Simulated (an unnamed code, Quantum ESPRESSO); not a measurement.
# Gate doping of Y2COS MXene, 1 layer, part 3 of 8

How rigid are the bands of Y2COS MXene, 1 layer under field-effect doping?

Quantum ESPRESSO 7.5; plane-wave DFT, PBE, GBRV ultrasoft pseudopotentials; geometry by the unnamed code with PAW datasets.

So far. Step 3 (Self-consistent run: neutral sheet, no gate): The run needed 25 iterations to bring the estimated error under 1e-07 Ry.

## (6) Band structure: neutral sheet, no gate

The density is frozen and the levels are solved along a path.

The input, g0.bands.in:

```
&control
  prefix = 'g0.bands'
  outdir = './out'
  pseudo_dir = './pseudo'
  calculation = 'bands'
  tefield = .true.
  dipfield = .true.
/
&system
  ibrav = 0
  nat = 5
  ntyp = 4
  ecutwfc = 40
  ecutrho = 200
  occupations = 'smearing'
  smearing = 'fd'
  degauss = 0.004
  edir = 3
  emaxpos = 0.195906
  eopreg = 0.01
  eamp = 0.0
  nbnd = 25
/
&electrons
  conv_thr = 1e-07
  mixing_beta = 0.4
  electron_maxstep = 120
  mixing_mode = 'local-TF'
/
ATOMIC_SPECIES
  S   32.0600  s_pbe_v1.4.uspp.F.UPF
  Y   88.9058  y_pbe_v1.4.uspp.F.UPF
  C   12.0110  c_pbe_v1.2.uspp.F.UPF
  O   15.9990  o_pbe_v1.2.uspp.F.UPF
CELL_PARAMETERS angstrom
  3.63468620882840 -0.00000000000000 0.00000000000000
  -1.81734310441420 3.14773059163034 -0.00000000000000
  0.00000000000000 0.00000000000000 27.89722030950000
ATOMIC_POSITIONS crystal
  S   0.333333333333 0.666666666667 0.400214353476
  Y   0.666666666667 0.333333333333 0.458298225420
  C   -0.000000000000 -0.000000000000 0.507612557578
  Y   0.333333333333 0.666666666667 0.571848538814
  O   0.666666666667 0.333333333333 0.596147323912
K_POINTS crystal_b
4
  0.0000000000 0.0000000000 0.0000000000 14
  0.5000000000 0.0000000000 0.0000000000 14
  0.3333333333 0.3333333333 0.0000000000 14
  0.0000000000 0.0000000000 0.0000000000 1
```

Command:

```
$ cp -r out/g0.save out/g0.bands.save
$ cp out/g0.xml out/g0.bands.xml
$ OMP_NUM_THREADS=1 mpirun -n 4 pw.x -nk 4 -in g0.bands.in > g0.bands.out
```

The log of the run:

```text
[banner, memory and clock lines left out]
Program PWSCF v.7.5 starts

          URL

     Presently no symmetry can be used with electric field

     Atomic positions and unit cell read from directory:
     ./out/g0.bands.save/

     G-vector sticks info

     bravais-lattice index     =            0
     lattice parameter (alat)  =       6.8686  a.u.
     unit-cell volume          =    2153.8825 (a.u.)^3
     number of atoms/cell      =            5
     number of atomic types    =            4
     number of electrons       =        38.00
     number of Kohn-Sham states=           25
     kinetic-energy cutoff     =      40.0000  Ry
     charge density cutoff     =     200.0000  Ry
     Exchange-correlation= SLA  PW   PBE  PBE
                           (   1   4   3   4   0   0   0)

     celldm(1)=   6.868561  celldm(2)=   0.000000  celldm(3)=   0.000000
     celldm(4)=   0.000000  celldm(5)=   0.000000  celldm(6)=   0.000000

     crystal axes: (cart. coord. in units of alat)
               a(1) = (   1.000000  -0.000000   0.000000 )
               a(2) = (  -0.500000   0.866025  -0.000000 )
               a(3) = (   0.000000   0.000000   7.675276 )

     reciprocal axes: (cart. coord. in units 2 pi/alat)
               b(1) = (  1.000000  0.577350 -0.000000 )
               b(2) = (  0.000000  1.154701 -0.000000 )
               b(3) = (  0.000000  0.000000  0.130288 )

     PseudoPot. # 1 for S  read from file:
     ./pseudo/s_pbe_v1.4.uspp.F.UPF
     Pseudo is Ultrasoft + core correction, Zval =  6.0
     Generated by new atomic code, or converted to UPF format
     Using radial grid of  907 points,  6 beta functions with:
                l(1) =   0
                l(2) =   0
                l(3) =   1
                l(4) =   1
                l(5) =   2
                l(6) =   2
     Q(r) pseudized with  8 coefficients,  rinner =    1.300   1.300   1.300
                                                       1.300   1.300

     PseudoPot. # 2 for Y  read from file:
     ./pseudo/y_pbe_v1.4.uspp.F.UPF
     Pseudo is Ultrasoft + core correction, Zval = 11.0
     Generated by new atomic code, or converted to UPF format
     Using radial grid of  885 points,  6 beta functions with:
                l(1) =   0
                l(2) =   0
                l(3) =   1
                l(4) =   1
                l(5) =   2
                l(6) =   2
     Q(r) pseudized with  8 coefficients,  rinner =    1.200   1.200   1.200
                                                       1.200   1.200

     PseudoPot. # 3 for C  read from file:
     ./pseudo/c_pbe_v1.2.uspp.F.UPF
     Pseudo is Ultrasoft + core correction, Zval =  4.0
     Generated by new atomic code, or converted to UPF format
     Using radial grid of  721 points,  4 beta functions with:
                l(1) =   0
                l(2) =   0
                l(3) =   1
                l(4) =   1
     Q(r) pseudized with  8 coefficients,  rinner =    1.100   1.100   1.100

     PseudoPot. # 4 for O  read from file:
     ./pseudo/o_pbe_v1.2.uspp.F.UPF
     Pseudo is Ultrasoft + core correction, Zval =  6.0
     Generated by new atomic code, or converted to UPF format
     Using radial grid of  737 points,  5 beta functions with:
                l(1) =   0
                l(2) =   0
                l(3) =   1
                l(4) =   1
                l(5) =   2
     Q(r) pseudized with  8 coefficients,  rinner =    0.900   0.900   0.900
                                                       0.900   0.900

     atomic species   valence    mass     pseudopotential
     S                 6.00    32.06000     S ( 1.00)
     Y                11.00    88.90580     Y ( 1.00)
     C                 4.00    12.01100     C ( 1.00)
     O                 6.00    15.99900     O ( 1.00)

     No symmetry found

   Cartesian axes

     site n.     atom                  positions (alat units)
         1        S      tau(   1) = (  -0.0000000   0.5773503   3.0717557  )
         2        Y      tau(   2) = (   0.5000000   0.2886751   3.5175654  )
         3        C      tau(   3) = (   0.0000000   0.0000000   3.8960665  )
         4        Y      tau(   4) = (  -0.0000000   0.5773503   4.3890954  )
         5        O      tau(   5) = (   0.5000000   0.2886751   4.5755953  )

     number of k points=    43  Fermi-Dirac smearing, width (Ry)=  0.0040
                       cart. coord. in units 2pi/alat
        k(    1) = (   0.0000000   0.0000000   0.0000000), wk =   0.0465116
        k(    2) = (   0.0357143   0.0206197   0.0000000), wk =   0.0465116
        k(    3) = (   0.0714286   0.0412393   0.0000000), wk =   0.0465116
        k(    4) = (   0.1071429   0.0618590   0.0000000), wk =   0.0465116
        k(    5) = (   0.1428571   0.0824786   0.0000000), wk =   0.0465116
        k(    6) = (   0.1785714   0.1030983   0.0000000), wk =   0.0465116
        k(    7) = (   0.2142857   0.1237179   0.0000000), wk =   0.0465116
        k(    8) = (   0.2500000   0.1443376   0.0000000), wk =   0.0465116
        k(    9) = (   0.2857143   0.1649572   0.0000000), wk =   0.0465116
        k(   10) = (   0.3214286   0.1855769   0.0000000), wk =   0.0465116
        k(   11) = (   0.3571429   0.2061965   0.0000000), wk =   0.0465116
        k(   12) = (   0.3928571   0.2268162   0.0000000), wk =   0.0465116
        k(   13) = (   0.4285714   0.2474358   0.0000000), wk =   0.0465116
        k(   14) = (   0.4642857   0.2680555   0.0000000), wk =   0.0465116
        k(   15) = (   0.5000000   0.2886751   0.0000000), wk =   0.0465116
        k(   16) = (   0.4880952   0.3092948   0.0000000), wk =   0.0465116
        k(   17) = (   0.4761905   0.3299144   0.0000000), wk =   0.0465116
        k(   18) = (   0.4642857   0.3505341   0.0000000), wk =   0.0465116
        k(   19) = (   0.4523810   0.3711537   0.0000000), wk =   0.0465116
        k(   20) = (   0.4404762   0.3917734   0.0000000), wk =   0.0465116
        k(   21) = (   0.4285714   0.4123930   0.0000000), wk =   0.0465116
        k(   22) = (   0.4166667   0.4330127   0.0000000), wk =   0.0465116
        k(   23) = (   0.4047619   0.4536324   0.0000000), wk =   0.0465116
        k(   24) = (   0.3928571   0.4742520   0.0000000), wk =   0.0465116
        k(   25) = (   0.3809524   0.4948717   0.0000000), wk =   0.0465116
        k(   26) = (   0.3690476   0.5154913   0.0000000), wk =   0.0465116
        k(   27) = (   0.3571429   0.5361110   0.0000000), wk =   0.0465116
        k(   28) = (   0.3452381   0.5567306   0.0000000), wk =   0.0465116
        k(   29) = (   0.3333333   0.5773503   0.0000000), wk =   0.0465116
        k(   30) = (   0.3095238   0.5361110   0.0000000), wk =   0.0465116
[...]
-42.5734 -42.1196 -23.4239 -22.7061 -22.5964 -22.5495 -22.2415 -22.1609
   -17.4705 -12.3300  -9.6011  -5.0481  -4.3877  -3.9398  -3.6816  -3.1567
    -2.7282  -2.4998  -1.8456  -1.4785   1.1577   3.2013   3.2908   4.3212
     4.9265

          k = 0.4643 0.3505 0.0000 (  9218 PWs)   bands (ev):

   -42.5731 -42.1193 -23.4201 -22.7048 -22.6095 -22.5446 -22.2408 -22.1704
   -17.4628 -12.3240  -9.6010  -5.0173  -4.3676  -3.9416  -3.6926  -3.1499
    -2.7858  -2.4639  -1.8633  -1.5550   1.2495   3.1795   3.2850   4.2631
     4.8889

          k = 0.4524 0.3712 0.0000 (  9217 PWs)   bands (ev):

   -42.5726 -42.1189 -23.4151 -22.7029 -22.6266 -22.5383 -22.2400 -22.1834
   -17.4526 -12.3160  -9.6006  -4.9749  -4.3402  -3.9445  -3.7079  -3.1436
    -2.8385  -2.4376  -1.9024  -1.6349   1.3653   3.1436   3.2834   4.2081
     4.8106

          k = 0.4405 0.3918 0.0000 (  9211 PWs)   bands (ev):

   -42.5721 -42.1184 -23.4091 -22.7008 -22.6469 -22.5304 -22.2390 -22.1995
   -17.4405 -12.3064  -9.6000  -4.9216  -4.3065  -3.9492  -3.7270  -3.1416
    -2.8804  -2.4244  -1.9724  -1.6979   1.4973   3.0960   3.2857   4.1639
     4.7070

          k = 0.4286 0.4124 0.0000 (  9209 PWs)   bands (ev):

   -42.5714 -42.1179 -23.4023 -22.6985 -22.6693 -22.5210 -22.2381 -22.2180
   -17.4271 -12.2957  -9.5990  -4.8583  -4.2676  -3.9561  -3.7495  -3.1481
    -2.9063  -2.4310  -2.0621  -1.7411   1.6382   3.0424   3.2904   4.1317
     4.5898

          k = 0.4167 0.4330 0.0000 (  9211 PWs)   bands (ev):

   -42.5707 -42.1173 -23.3952 -22.6980 -22.6910 -22.5102 -22.2416 -22.2343
   -17.4131 -12.2844  -9.5975  -4.7861  -4.2254  -3.9660  -3.7741  -3.1646
    -2.9155  -2.4682  -2.1424  -1.7745   1.7814   2.9906   3.2962   4.1068
     4.4647

          k = 0.4048 0.4536 0.0000 (  9221 PWs)   bands (ev):

   -42.5700 -42.1167 -23.3881 -22.7178 -22.6924 -22.4979 -22.2625 -22.2346
   -17.3992 -12.2730  -9.5955  -4.7065  -4.1824  -3.9798  -3.7990  -3.1878
    -2.9141  -2.5387  -2.1940  -1.8050   1.9195   2.9500   3.3021   4.0804
     4.3361

          k = 0.3929 0.4743 0.0000 (  9215 PWs)   bands (ev):

   -42.5693 -42.1161 -23.3816 -22.7402 -22.6901 -22.4842 -22.2860 -22.2335
   -17.3860 -12.2621  -9.5930  -4.6214  -4.1422  -3.9983  -3.8211  -3.2138
    -2.9134  -2.6210  -2.2226  -1.8345   2.0432   2.9323   3.3078   4.0419
     4.2096

          k = 0.3810 0.4949 0.0000 (  9225 PWs)   bands (ev):

   -42.5686 -42.1155 -23.3760 -22.7603 -22.6878 -22.4693 -22.3100 -22.2324
   -17.3741 -12.2522  -9.5902  -4.5330  -4.1105  -4.0223  -3.8360  -3.2410
    -2.9274  -2.6841  -2.2414  -1.8620   2.1416   2.9498   3.3130   3.9800
     4.0955

          k = 0.3690 0.5155 0.0000 (  9221 PWs)   bands (ev):

   -42.5681 -42.1151 -23.3717 -22.7770 -22.6859 -22.4533 -22.3339 -22.2314
   -17.3643 -12.2439  -9.5872  -4.4442  -4.0945  -4.0504  -3.8397  -3.2694
    -2.9608  -2.7117  -2.2572  -1.8856   2.2068   3.0086   3.3185   3.8886
     4.0051

          k = 0.3571 0.5361 0.0000 (  9201 PWs)   bands (ev):

   -42.5676 -42.1147 -23.3688 -22.7894 -22.6845 -22.4363 -22.3569 -22.2307
   -17.3568 -12.2375  -9.5844  -4.3587  -4.1063  -4.0719  -3.8331  -3.2976
    -2.9969  -2.7151  -2.2711  -1.9037   2.2412   3.0976   3.3274   3.7867
     3.9320

          k = 0.3452 0.5567 0.0000 (  9221 PWs)   bands (ev):

   -42.5673 -42.1144 -23.3674 -22.7969 -22.6835 -22.4188 -22.3784 -22.2302
   -17.3521 -12.2335  -9.5823  -4.2844  -4.1404  -4.0833  -3.8236  -3.3199
    -3.0201  -2.7112  -2.2814  -1.9150   2.2549   3.1795   3.3477   3.7047
     3.8699

          k = 0.3333 0.5774 0.0000 (  9201 PWs)   bands (ev):

   -42.5672 -42.1143 -23.3671 -22.7994 -22.6832 -22.4050 -22.3935 -22.2300
   -17.3505 -12.2322  -9.5814  -4.2479  -4.1609  -4.0904  -3.8194  -3.3285
    -3.0275  -2.7090  -2.2853  -1.9188   2.2579   3.2086   3.3665   3.6775
     3.8368

          k = 0.3095 0.5361 0.0000 (  9195 PWs)   bands (ev):

   -42.5677 -42.1147 -23.3670 -22.7902 -22.6845 -22.4326 -22.3600 -22.2308
   -17.3572 -12.2380  -9.5861  -4.3204  -4.1707  -4.0431  -3.8289  -3.2972
    -3.0052  -2.7163  -2.2687  -1.9034   2.2532   3.1221   3.3258   3.6330
     4.0472

          k = 0.2857 0.4949 0.0000 (  9217 PWs)   bands (ev):

   -42.5692 -42.1160 -23.3621 -22.7661 -22.6880 -22.4535 -22.3209 -22.2331
   -17.3778 -12.2558  -9.6036  -4.4081  -4.2129  -4.0216  -3.8181  -3.2348
    -2.9615  -2.7126  -2.2246  -1.8595   2.2459   2.9467   3.3069   3.5523
     4.3861

          k = 0.2619 0.4536 0.0000 (  9219 PWs)   bands (ev):

   -42.5719 -42.1183 -23.3459 -22.7337 -22.6921 -22.4612 -22.2835 -22.2359
   -17.4122 -12.2855  -9.6370  -4.4824  -4.2486  -4.0421  -3.7912  -3.1986
    -2.9089  -2.6638  -2.1613  -1.7939   2.2384   2.7676   3.3084   3.4846
     4.5664

          k = 0.2381 0.4124 0.0000 (  9225 PWs)   bands (ev):

   -42.5759 -42.1216 -23.3137 -22.7123 -22.6820 -22.4547 -22.2597 -22.2288
   -17.4599 -12.3268  -9.6864  -4.5581  -4.2708  -4.0323  -3.7823  -3.2309
    -2.8018  -2.6015  -2.0795  -1.7126   2.2292   2.6095   3.3093   3.4322
     4.5359

          k = 0.2143 0.3712 0.0000 (  9209 PWs)   bands (ev):

   -42.5809 -42.1258 -23.2636 -22.7171 -22.6459 -22.4339 -22.2621 -22.1997
   -17.5204 -12.3790  -9.7479  -4.6420  -4.2968  -3.9684  -3.7730  -3.3059
    -2.6437  -2.5673  -1.9802  -1.6169   2.2142   2.4838   3.2789   3.4052
     4.4098

          k = 0.1905 0.3299 0.0000 (  9223 PWs)   bands (ev):

   -42.5868 -42.1307 -23.1961 -22.7264 -22.6074 -22.3998 -22.2716 -22.1680
   -17.5927 -12.4414  -9.8150  -4.7255  -4.3351  -3.9466  -3.6689  -3.3838
    -2.5683  -2.4637  -1.8698  -1.5069   2.1895   2.3971   3.2041   3.4048
     4.2403

          k = 0.1667 0.2887 0.0000 (  9201 PWs)   bands (ev):

   -42.5933 -42.1362 -23.1151 -22.7346 -22.5715 -22.3557 -22.2816 -22.1388
   -17.6755 -12.5124  -9.8804  -4.7988  -4.3852  -3.9910  -3.5623  -3.3509
    -2.5820  -2.2934  -1.7430  -1.3911   2.1631   2.3466   3.0939   3.4192
     4.0428

          k = 0.1429 0.2474 0.0000 (  9173 PWs)   bands (ev):

   -42.6002 -42.1420 -23.0291 -22.7360 -22.5398 -22.3180 -22.2779 -22.1132
   -17.7666 -12.5894  -9.9383  -4.8561  -4.4474  -4.0596  -3.5935  -3.1439
    -2.5695  -2.1503  -1.5809  -1.2887   2.1513   2.3272   2.9561   3.4358
     3.8026

          k = 0.1190 0.2062 0.0000 (  9143 PWs)   bands (ev):

   -42.6069 -42.1476 -22.9546 -22.7185 -22.5131 -22.3197 -22.2306 -22.0917
   -17.8623 -12.6685  -9.9854  -4.8934  -4.5205  -4.1450  -3.6227  -2.9830
    -2.4902  -1.9982  -1.3848  -1.2213   2.1629   2.3403   2.8021   3.4257
     3.5376

          k = 0.0952 0.1650 0.0000 (  9131 PWs)   bands (ev):

   -42.6130 -42.1528 -22.9113 -22.6688 -22.4916 -22.3311 -22.1738 -22.0741
   -17.9571 -12.7445 -10.0206  -4.9078  -4.5993  -4.2413  -3.6406  -2.8858
    -2.4097  -1.7547  -1.2348  -1.1507   2.1951   2.3834   2.6515   3.2245
     3.4470

          k = 0.0714 0.1237 0.0000 (  9129 PWs)   bands (ev):

   -42.6183 -42.1572 -22.8969 -22.5965 -22.4751 -22.3428 -22.1216 -22.0607
   -18.0441 -12.8118 -10.0448  -4.8980  -4.6750  -4.3413  -3.6636  -2.7751
    -2.3854  -1.4624  -1.2406  -0.9708   2.2343   2.4369   2.5333   2.9737
     3.4146

          k = 0.0476 0.0825 0.0000 (  9093 PWs)   bands (ev):

   -42.6223 -42.1606 -22.8952 -22.5258 -22.4637 -22.3537 -22.0799 -22.0512
   -18.1148 -12.8647 -10.0600  -4.8655  -4.7379  -4.4394  -3.6929  -2.6277
    -2.3901  -1.4481  -1.0330  -0.8210   2.2521   2.4407   2.5142   2.7548
     3.2899

          k = 0.0238 0.0412 0.0000 (  9095 PWs)   bands (ev):

   -42.6249 -42.1627 -22.8967 -22.4743 -22.4569 -22.3633 -22.0530 -22.0455
   -18.1613 -12.8986 -10.0681  -4.8202  -4.7792  -4.5245  -3.7173  -2.4769
    -2.4002  -1.5691  -0.7890  -0.7260   2.2346   2.4345   2.5406   2.5990
     3.2140

          k = 0.0000 0.0000 0.0000 (  9083 PWs)   bands (ev):

   -42.6257 -42.1634 -22.8975 -22.4546 -22.4546 -22.3680 -22.0437 -22.0437
   -18.1775 -12.9102 -10.0707  -4.7936  -4.7936  -4.5645  -3.7266  -2.4045
    -2.4045  -1.6337  -0.6936  -0.6936   2.2210   2.4324   2.5485   2.5485
     3.1886

     XML data file, pseudopotentials, collected wavefunctions

[key lines of the parts left out:]
Dipole field          0.0012 Ry au,
```

Numbers from this step:

```
valence top, on the run's zero       : -0.6936 eV
conduction bottom, on the run's zero : -1.919 eV
```

Band numbers count within the set of bands kept for display. The electronic bands at the labelled points (eV, zero at the Fermi level; # counts the bands kept):

```
  point     #6     #7     #8     #9    #10   #11   #12   #13
      Γ  -0.81  -0.81  -0.04   0.90   0.90  3.81  4.03  4.14
halfway  -1.60  -0.78  -0.78   0.21   0.31  3.17  4.50  4.68
      M  -1.57  -1.04  -0.98  -0.24   0.19  2.67  4.81  4.89
halfway  -1.57  -1.32  -0.87  -0.55  -0.18  3.38  4.58  4.89
      K  -1.73  -1.43  -1.12  -0.69  -0.33  3.85  4.80  4.96
halfway  -1.76  -0.99  -0.70  -0.15   0.20  3.76  3.94  4.69
      Γ  -0.81  -0.81  -0.04   0.90   0.90  3.81  4.03  4.14
```

By band count these two levels touch or overlap: there is no gap, and they are no band edges.

(Part 3 of 8 ends here.)

[Logs are printed without paths, hosts, clocks, repeated set-up lines and the standing remarks that a program may print on its own settings, such as how far it seeks lower states.]

[Hosts, paths, dates, database ids (printed as entryN), source tags and the programs' standing remarks are cut or masked in the printed files.]

[Maps of the electrostatic potential energy from the unnamed code leave out the sawtooth potential of an applied field or a dipole correction, so their vacuum need not be flat; planar profiles and work functions include it.]
